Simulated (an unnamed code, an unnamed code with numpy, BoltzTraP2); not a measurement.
# What limits the mobility in LiTlCl2 (invented, alpha-NaFeO2 type), part 2 of 2

Wanted: Fröhlich constants, polaron energies and a first estimate of mobilities in LiTlCl2 (invented, alpha-NaFeO2 type). The cell was relaxed beforehand at this level; its volume lies 9.8 % under that of the starting entry.

unnamed code; DFT PBEsol, scalar-relativistic, plane waves, PAW.

So far. Step 4 (Deformation potentials): One per cent more volume, by uniform scaling, moves the gap of 2.03 eV by +32 meV. Step 5 (Zone-centre phonons and dielectric response): The ions raise the dielectric constant from 4.23 to 21.7, as means over the axes. At Γ itself the modes leave out the LO-TO term; with it the longitudinal polar modes lie above their transverse partners.

## 6. Polaron and mobility models (continued)

Parabolic valleys; elastic rates added, polar scattering with in-scattering (Rode's ladder). Electrons at 300 K, model:

```
n = N_ionised (cm^-3)  mobility (cm²/Vs)  |S| (uV/K)  conductivity (S/cm)  power factor (uW/cm K²)
              1.00e15               36.8        1051               0.0059                  0.00652
              1.00e16               36.8         853                0.059                   0.0429
              1.00e17               36.5         655                0.585                    0.251
              1.00e18               35.3         460                 5.65                     1.19
              1.00e19               32.4         273                 51.9                     3.85
              1.00e20               32.9         117                  528                     7.24
```

Isotropic Froehlich model, one effective LO mode; binding, v, w, mass and radius near 0 K, while the mobility takes v and w at 300 K. Polarons, by row:

```
 carrier  Froehlich alpha  alpha hw (meV)  Feynman binding energy (meV)     v     w  model mass v²/w² (band masses)  radius (Å)  Hellwarth mobility at 300 K (cm²/Vs)
electron             2.62            85.4                          89.1   3.3  2.57                            1.65        24.3                                  19.3
    hole             3.93             128                           137  3.62  2.32                            2.42        12.7                                  6.04
```

300 K, model. The mobility, electron, mobility by carriers:

```
carriers (cm^-3)  mobility, electron, mobility (cm²/Vs)
          1.0e15                                   36.8
          1.0e16                                   36.8
          1.0e17                                   36.5
          1.0e18                                   35.3
          1.0e19                                   32.4
          1.0e20                                   32.9
```

Models at n = N_ionised = 1e16 cm^-3; no intervalley or optical deformation scattering. Table of electron mobility by temperature; values in cm²/Vs:

```
temperature (K)  Hellwarth polaron  acoustic  polar optical  impurity  total
            100                126      3460            757     39000    575
            150               47.2      1880            180     63300    160
            200               29.8      1220           83.8     90100   77.4
            300               19.3       666           39.2     1.5e5   36.8
            400               15.6       432           27.5     2.2e5   25.6
            500               13.7       309           22.4     2.9e5   20.6
            700               11.5       187           17.7     4.4e5   15.8
```

Models at n = N_ionised = 1e16 cm^-3; no intervalley or optical deformation scattering. Hole mobility, Hellwarth polaron against temperature:

```
temperature (K)  hole mobility, Hellwarth polaron (cm²/Vs)
            100                                         38
            150                                       14.1
            200                                       8.99
            300                                       6.04
            400                                       5.06
            500                                       4.57
            700                                       4.04
```

Formulas: α = (e²/4πε₀ħ)(1/ε∞ − 1/ε₀)√(m/2ħω) with the density-of-states mass of one valley; Feynman's variational v and w at temperature (Ōsaka), with Hellwarth's mobility on the conductivity mass; acoustic rate ∝ D² kT g(E)/C; Brooks–Herring impurities; elastic rates added at each energy, and the polar term solved with its in-scattering on Rode's ladder of energies E ± ħω; hydrogenic level 13.6 eV · m/ε₀² on the conductivity mass. The relaxation-time rows were computed again from the same inputs, since a first pass had left out the in-scattering and read low.

The models took:

| Property | Result |
| --- | --- |
| masses from | DFT PBEsol, scalar-relativistic, plane waves, PAW  |
| coupling from | DFT PBEsol, scalar-relativistic, plane waves, PAW  |
| ε∞ | 4.227  |
| ε static | 21.75  |
| LO energy | 32.67 meV, effective (Hellwarth-Biaggio B) |
| longitudinal modulus | 42.8 GPa |
| potential reference | deepest semicore band  |
| electron DOS mass | 0.452 m_e, one valley and band |
| electron conductivity mass | 0.429 m_e |
| electron valleys or bands | 3  |
| electron deformation potential | 5.49 eV (0.5 at least) |
| hole DOS mass | 1.02 m_e, one valley and band |
| hole conductivity mass | 0.654 m_e |
| hole valleys or bands | 1  |

## 7. Summary of results

| Property | Result |
| --- | --- |
| electron polaron | α = 2.62, binding 89.1 meV, Hellwarth mobility (polar modes) 19.3 cm²/Vs at 300 K |
| hole polaron | α = 3.93, binding 137 meV, Hellwarth mobility (polar modes) 6.04 cm²/Vs at 300 K |
| electron mobility, model, 300 K, 1e17 cm⁻³ | 36.5 cm²/Vs |
| electron hydrogenic level | 12.4 meV, effective-mass donor or acceptor, conductivity mass and static constant |
| electron bohr radius | 26.8 Å |
| hole hydrogenic level | 18.8 meV, effective-mass donor or acceptor, conductivity mass and static constant |
| hole bohr radius | 17.6 Å |
| Wannier exciton binding | 197, 7.46 meV, with eps_inf and with eps_static |

**Reading.** The relaxation-time mobilities include in-scattering, computed again from the inputs after a first pass without it. Both carriers couple with intermediate strength, and form large polarons of raised mass. No relaxation-time mobility is given for the hole: its polar coupling is too strong for a scattering picture. The continuum model cannot tell whether a carrier traps itself on a few atoms, as holes do in many halides and oxides. Two models stand side by side: the polaron model dresses the carrier and counts polar modes alone, while the relaxation-time model keeps the bare mass and adds acoustic and impurity scattering, so their mobilities need not agree. Hellwarth's formula also reads low where kT is well under the phonon energy, by about 3kT/2ħω. For electrons at 300 K and 1e16 cm⁻³ the polar optical scattering limits the model's mobility. The pressure coefficient in the table follows from the strain along each axis, since pressure strains this cell unevenly. The masses differ strongly by direction, which one averaged mobility hides. These are closed-form models on parabolic, isotropic bands, good for trends. They leave out intervalley, optical deformation and piezoelectric scattering, so where polar coupling is weak the mobilities can be several times too high, for holes up to ten times. Semilocal functionals usually give gaps that are too small, and light masses that are too light along with them. Spin–orbit coupling is left out, which can shift and split bands of the heavier elements. The structure was built on a prototype and is not known to exist; its stability against other structures was not tested. Below cubic symmetry pressure strains the axes unequally, so the pressure coefficient is built from the potentials along the axes and differs from −a/B.

Measured cost of this study's runs, whether or not they are used above (unnamed code, PBEsol, LiTlCl2, 4 atoms, k-mesh 9×9×9, cutoff 420 eV), all on 2 threads of Intel Xeon Platinum 8375C at 2.90GHz (Ice Lake), shared host:

| run | wall time |
| --- | --- |
| cell relaxation | 13 s |
| SCF and states at listed k-points, from a saved state | 7.5 s |
| DFPT phonons | 5 min |

[Launcher and loader lines and one remark on files are left out of these logs.]

[Logs are printed without paths, hosts, clocks, repeated set-up lines and the standing remarks that a program may print on its own settings, such as how far it seeks lower states.]

[Hosts, paths, dates, database ids (printed as entryN), source tags and the programs' standing remarks are cut or masked in the printed files.]
